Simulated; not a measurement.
Entries from a set of simulations; values are calculated unless marked as measured.

### 1T-SbTeI monolayer in a perpendicular field

The cell holds 3 atoms: 1 I, 1 Sb and 1 Te. Its edges and angles: a = 4.241 Å, b = 4.241 Å, c = 21.746 Å, α = 90.0°, β = 90.0°, γ = 120.0°. Vacuum lies along c.

```xyz
3
Lattice="4.2407 0.0000 0.0000 -2.1204 3.6726 0.0000 0.0000 0.0000 21.7458" Properties=species:S:1:pos:R:3
I     2.1204    1.2242    9.0000
Sb    0.0000    0.0000   11.0448
Te    0.0000    2.4484   12.7458
```

```
method                                     : plane-wave DFT, PBE-D3(BJ), built-in PAW (set soft_1); PAW set soft_1 (and 1 further level or step)
program                                    : unnamed code
settings of one run                        : cutoff 420 eV, 12×12×1 k-mesh, smearing width 0.02585 eV, 1 layers, stack 1T-SbTeI monolayer, PAW set soft 1
cost                                       : 4 runs, 3.5 min in all on 2 threads of Arm Neoverse V1, shared host (the runs of this entry)
notes                                      : The program’s warnings: xc potential rough in thin density. Semilocal functionals give gaps that are too small, and excitons are not included. Spin-orbit coupling is left out, which matters for the bands of elements this heavy.
gap without field                          : 1.27 eV
ionisation energy, upper face              : 5.08 eV
electron affinity, upper face              : 3.82 eV
step between the vacuum levels             : -0.457 eV
equivalent conductor thickness, atoms held : 6.12 Å
```

The induced dipole equals that of a perfect conductor 6.12 Å thick, while the outer atoms lie 3.75 Å apart; an out-of-plane ε follows only once a thickness t is chosen, by 1 − 1/ε = 6.12 Å / t. The two faces differ: the vacuum level above lies 0.46 eV lower than the one below.

[Logs are printed without paths, hosts, clocks, repeated set-up lines and the standing remarks that a program may print on its own settings, such as how far it seeks lower states.]

[Hosts, paths, dates, database ids (printed as entryN), source tags and the programs' standing remarks are cut or masked in the printed files.]

[Maps of the electrostatic potential energy from the program leave out the sawtooth potential of an applied field or a dipole correction, so their vacuum need not be flat; planar profiles and work functions include it.]
